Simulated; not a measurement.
Computed results, one entry a study.

## Simulated STM of Rh(511)

The cell holds 11 atoms: 11 Rh. Its edges and angles: a = 2.687 Å, b = 7.109 Å, c = 24.313 Å, α = 90.0°, β = 90.0°, γ = 100.9°. Vacuum lies along c.

```xyz
11
Lattice="2.6870 0.0000 0.0000 -1.3435 6.9810 0.0000 0.0000 0.0000 24.3131" Properties=species:S:1:pos:R:3
Rh    1.3435    0.7757    8.5000
Rh    1.3435    3.3612    9.2313
Rh    1.3435    5.9468    9.9626
Rh    0.0008    1.5712   10.6019
Rh    0.0002    4.1650   11.3352
Rh    0.0006    6.7429   12.0979
Rh    1.3450    2.2962   12.7917
Rh    1.3443    4.8951   13.4952
Rh    0.0012    0.5486   14.2908
Rh    0.0017    3.1297   14.8854
Rh    0.0012    5.6922   15.5566
```

| Item | Value |
| --- | --- |
| method | plane-wave DFT, PBEsol, built-in PAW; Tersoff-Hamann images (and 1 further level or step) |
| program | unnamed code |
| settings of one run | cutoff 420 eV, 22×10×1 k-mesh, Fermi-Dirac occupations, smearing width 0.05 eV, surface Rh(511), biases (-0.2, -0.7, -1.5, 0.2, 0.7, 1.5) V, heights (3, 4.5) Å |
| cost | 4 runs, 6.2 min in all on 4 threads of Intel Xeon 6975P-C (Granite Rapids), shared host (the runs of this entry) |
| notes | The program’s warnings: xc potential rough in thin density. The in-plane cell was held at the value typed in, not relaxed. Spin-orbit coupling is left out, which matters for the bands of elements this heavy. |
| work function | 5.04 eV |
| filled states, sample bias -0.2 V, setpoint the mean density at 3 Å | corrugation 0.89 Å, highest over Rh |
| filled states, sample bias -0.2 V, setpoint the mean density at 4.5 Å | corrugation 0.60 Å, highest over Rh |
| filled states, sample bias -0.7 V, setpoint the mean density at 3 Å | corrugation 0.93 Å, highest over Rh |
| filled states, sample bias -0.7 V, setpoint the mean density at 4.5 Å | corrugation 0.66 Å, highest over Rh |
| filled states, sample bias -1.5 V, setpoint the mean density at 3 Å | corrugation 0.87 Å, highest over Rh |
| filled states, sample bias -1.5 V, setpoint the mean density at 4.5 Å | corrugation 0.61 Å, highest over Rh |
| empty states, sample bias +0.2 V, setpoint the mean density at 3 Å | corrugation 0.84 Å, highest over Rh |
| empty states, sample bias +0.2 V, setpoint the mean density at 4.5 Å | corrugation 0.55 Å, highest over Rh |
| empty states, sample bias +0.7 V, setpoint the mean density at 3 Å | corrugation 0.96 Å, highest over Rh |
| empty states, sample bias +0.7 V, setpoint the mean density at 4.5 Å | corrugation 0.67 Å, highest over Rh |
| empty states, sample bias +1.5 V, setpoint the mean density at 3 Å | corrugation 0.94 Å, highest over Rh |
| empty states, sample bias +1.5 V, setpoint the mean density at 4.5 Å | corrugation 0.65 Å, highest over Rh |

The bright spots lie over Rh in the filled states and over Rh in the empty states, with corrugations from 0.55 to 0.96 Å. Between 3 and 5 Å the density falls as exp(−2κz) with κ from 1.10 to 1.27 Å⁻¹, so the current drops by a factor of 9.0 to 13 per ångström.

[Logs are printed without paths, hosts, clocks, repeated set-up lines and the standing remarks that a program may print on its own settings, such as how far it seeks lower states.]

[Hosts, paths, dates, database ids (printed as entryN), source tags and the programs' standing remarks are cut or masked in the printed files.]
